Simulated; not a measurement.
Records of electronic-structure calculations.

```
K2HN: relaxing a made-up structure
1.0
     2.42199    1.39834    3.98428
    -2.42199    1.39834    3.98428
     0.00000   -2.79667    3.98428
K N H
2 1 1
Direct
  0.76375 0.76375 0.76375
  0.27504 0.27504 0.27504
  0.98595 0.98595 0.98595
  0.07330 0.07330 0.07330
# method: DFT, PBEsol, plane-wave PAW, files of the set soft_1, scalar-relativistic, no spin, cell and ions relaxed at zero pressure; PAW set soft_1 (and 1 further level or step)
# program: unnamed code
# settings of one run: cutoff 420 eV, 7×7×7 k-mesh, Fermi-Dirac occupations, smearing width 0.05 eV, PAW set soft 1
# cost: 2 runs, 19 s in all on 4 threads of Arm Neoverse V2, shared host (the runs of this entry)
# space group, relaxed: R3m
# conventional cell: a = 4.844, b = 4.844, c = 11.953 Å; α = 90.0°, β = 90.0°, γ = 120.0°
# volume per atom: 20.24 Å³ (guess 23.78)
```

[Logs are printed without paths, hosts, clocks, repeated set-up lines and the standing remarks that a program may print on its own settings, such as how far it seeks lower states.]

[Hosts, paths, dates, database ids (printed as entryN), source tags and the programs' standing remarks are cut or masked in the printed files.]
